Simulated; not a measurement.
# Ionisation potential and electron affinity of Si2WN4 (monolayer), part 2 of 2

Aim: where the band edges of Si2WN4 (monolayer) lie below the vacuum, level by level.

Density functionals and G0W0, plane waves, PAW, Coulomb interaction cut off across the vacuum. Known limits of the many-body steps: not at the basis limit; coarse mesh for a sheet; no spin-orbit coupling.

So far. Step 5 (G0W0@PBE, 87 bands, 9×9×1 mesh): The gap on the mesh goes from 2.05 eV to 3.06 eV, a correction of +1.01 eV. Between the two edge states, bare exchange in place of the xc potential would open the gap by 5.13 eV, and correlation takes back 4.13 eV. Step 6 (G0W0@PBE, 208 bands, 9×9×1 mesh): Against the run with 9×9×1 mesh, 66 empty bands, screening to 22.5 eV, PAW set soft_1 files, the gap moves by −0.08 eV.

**7. G0W0@PBE, 424 bands, 9×9×1 mesh**

Level of this step: G0W0 on PBE, plane waves, PAW; PAW set soft_1.

The input, input.yaml:

```yaml
crystal:
  lattice:
    - [2.9139583244, 0.0, 0.0]
    - [-1.4569791622, 2.5235619345, 0.0]
    - [0.0, 0.0, 37.2]
  atoms:
    - { symbol: W, position: [0.0, 0.0, 0.5] }
    - { symbol: "N", position: [0.3333333333, 0.6666666667, 0.5337160717] }
    - { symbol: "N", position: [0.3333333333, 0.6666666667, 0.4662839283] }
    - { symbol: Si, position: [0.3333333333, 0.6666666667, 0.5806952339] }
    - { symbol: Si, position: [0.3333333333, 0.6666666667, 0.4193047661] }
    - { symbol: "N", position: [0.6666666667, 0.3333333333, 0.5942480184] }
    - { symbol: "N", position: [0.6666666667, 0.3333333333, 0.4057519816] }
  periodic: [true, true, false]
kpoints:
  mp_grid: { grid: [9, 9, 1] }
hamiltonian:
  xc: pbe
  pseudopotentials: { kind: paw, paw: { folder: soft_1 } }
scf:
  occupations: { method: fixed }
  convergence: { dr2_threshold: 1.0e-10 }
gw:
  n_empty_bands: 403
  ecut_chi: 75.0
  qp_bands: [v2, c2]
  qp_kpoints: band_edges
  screening: { model: contour_deformation }
```

Run with:

```sh
$ dft run input.yaml --threads 3 --pin off --max-ram 92160MiB --backend cuda --events-out ev --progress --plain --runs-dir out --devices 1 --max-vram 13GiB
```

Numbers of over 12 decimals in the logs are rounded to 6 here.

What it wrote:

```text
GPUs: using 1 of 1 available (devices: 1).
[...]
GPU FFT provider: cuFFT
GPU libraries: cuBLAS 13.8.2, cuFFT 12.4.0, cuSOLVER 12.3.4
Crystal: 7 atoms, lattice volume = 273.552 Å³
Basis set: ecut = 420 eV, 5309 PW (Γ)
Bands: 28, of which v1, the nominal top of the filled ones, is band 21 counted from 1 (20 counted from 0)
Symmetry: 12 space group operations
[...]
k-points: 12 of 81 (time reversal used)
[...]
1    23     -2.2166   -15.3117    -3.7684   -20.0420  0.7680    -1.2376    -1.2548  root
[...]
11    20     -7.6157   -21.1361     3.3528   -17.1059  0.7623    -8.3019    -8.2931  root
    11    21     -5.4170   -20.6476     1.0393   -19.5197  0.7751    -5.5056    -5.5055  root
    11    22     -3.0646   -16.7696    -3.2267   -20.7772  0.7754    -2.2749    -2.2837  root
    11    23     -0.4998   -15.2362    -4.8916   -21.0489  0.7517     0.4466     0.4213  root
[key lines of the parts left out:]
SCF converged after 13 iterations
Free energy (F): -13200.050639 eV
Fermi energy:    -5.113509 eV
```

Wall time 44 s (1 × NVIDIA H100 80GB HBM3 (shared by 6 runs) with 3 threads of AMD EPYC 7R13 (Zen 3), shared host); peak memory 1.9 GiB; 76 s of CPU time.

Numbers from this step:

```
bands summed                                 : 424
plane waves in the screening matrix          : 389
G0W0 gap on the mesh                         : 2.944 eV
k of the valence top                         : 0, 0, 0
k of the conduction bottom                   : 0.3333, 0.3333, 0
starting gap on the mesh                     : 2.049 eV
least direct G0W0 gap on the computed points : 3.222 eV
```

Against the run with 9×9×1 mesh, 187 empty bands, screening to 45 eV, PAW set soft_1 files, the gap moves by −0.03 eV.

**8. G0W0@PBE, 762 bands, 9×9×1 mesh**

input.yaml, as its differences from that of step 7:

```diff
@@ -21,6 +21,5 @@
   occupations: { method: fixed }
-  convergence: { dr2_threshold: 1.0e-10 }
 gw:
-  n_empty_bands: 403
-  ecut_chi: 75.0
+  n_empty_bands: 741
+  ecut_chi: 112.5
   qp_bands: [v2, c2]
```

What it wrote:

```text
GPUs: using 1 of 1 available (devices: 1).
[...]
GPU FFT provider: cuFFT
GPU libraries: cuBLAS 13.8.2, cuFFT 12.4.0, cuSOLVER 12.3.4
Crystal: 7 atoms, lattice volume = 273.552 Å³
Basis set: ecut = 420 eV, 5309 PW (Γ)
Bands: 28, of which v1, the nominal top of the filled ones, is band 21 counted from 1 (20 counted from 0)
Symmetry: 12 space group operations
[...]
k-points: 12 of 81 (time reversal used)
[...]
1    23     -2.2165   -15.3117    -3.9900   -20.0420  0.7644    -1.4667    -1.4763  root
[...]
11    20     -7.6157   -21.1361     3.1564   -17.1059  0.7592    -8.5050    -8.4894  root
    11    21     -5.4169   -20.6476     0.8124   -19.5198  0.7720    -5.7336    -5.7324  root
    11    22     -3.0645   -16.7697    -3.4237   -20.7773  0.7714    -2.4761    -2.4807  root
    11    23     -0.4997   -15.2363    -5.0778   -21.0490  0.7486     0.2526     0.2351  root
[key lines of the parts left out:]
SCF converged after 10 iterations
Free energy (F): -13200.050639 eV
Fermi energy:    -5.113428 eV
```

Wall time 2.3 min (1 × NVIDIA H100 80GB HBM3 (shared by 6 runs) with 3 threads); peak memory 3.3 GiB; 4.3 min of CPU time.

Numbers from this step:

| Quantity | Value |
| --- | --- |
| bands summed | 762 |
| plane waves in the screening matrix | 791 |
| G0W0 gap on the mesh | 2.960 eV |
| k of the valence top | 0, 0, 0 |
| k of the conduction bottom | 0.3333, 0.3333, 0 |
| starting gap on the mesh | 2.049 eV |
| least direct G0W0 gap on the computed points | 3.252 eV |

Against the run with 9×9×1 mesh, 403 empty bands, screening to 75 eV, PAW set soft_1 files, the gap moves by +0.016 eV.

**9. Edges on one scale**

Energies in eV below the vacuum level of the top face. Times are wall times on 1 × NVIDIA H100 80GB HBM3 (shared by 6 runs) with 3 threads of AMD EPYC 7R13 (Zen 3), shared host, good to a factor of about two.

```
              level   mesh  ionisation potential  electron affinity  difference     time
                PBE  9×9×1                  5.11               3.06        2.05    7.8 s
              HSE06  9×9×1                  5.60               2.99        2.61     27 s
               PBE0  9×9×1                  5.96               2.68        3.28     26 s
 G0W0@PBE, 87 bands  9×9×1                  4.63               1.57        3.06     12 s
G0W0@PBE, 208 bands  9×9×1                  4.96               1.98        2.98     27 s
G0W0@PBE, 424 bands  9×9×1                  5.23               2.28        2.94     44 s
G0W0@PBE, 762 bands  9×9×1                  5.44               2.48        2.96  2.3 min
```

**10. Results**

- PBE: IP 5.11 eV, EA 3.06 eV
- HSE06: IP 5.60 eV, EA 2.99 eV
- PBE0: IP 5.96 eV, EA 2.68 eV
- G0W0@PBE, 762 bands (short of the band limit): IP 5.44 eV, EA 2.48 eV
- estimated G0W0 limit: IP 5.71 eV, EA 2.73 eV
- known limits: not at the basis limit; coarse mesh for a sheet; no spin-orbit coupling

In words: From 87 to 762 bands the ionisation potential grows by +0.82 eV while the gap changes by −0.09 eV. A line in one over the bands estimates limits of 5.71 eV and 2.73 eV; the pair below gives 5.49 eV for the first, so the estimate is still climbing and is likely low. Against PBE, G0W0 at that limit moves the valence edge by −0.60 eV and the conduction edge by +0.34 eV. Absolute G0W0 levels, the valence edge above all, usually converge more slowly with bands than the gap, and all values hold for this one mesh. The mesh in the plane is coarse for a sheet; gap and any exciton binding can still move on denser ones. The many-body steps are scalar-relativistic: spin-orbit coupling is not in them.

[Paths, hosts, dates, memory and timing lines, banners, echoed tables and standing remarks are left out of the program output.]

[Logs are printed without paths, hosts, clocks, repeated set-up lines and the standing remarks that a program may print on its own settings, such as how far it seeks lower states.]

[Runs of the session that timed out or met a known fault of the program may be left out.]

[Cells called generated may have been cut or substituted from an entry of the Crystallography Open Database or the Materials Project.]

[Hosts, paths, dates, database ids (printed as entryN), source tags and the programs' standing remarks are cut or masked in the printed files.]
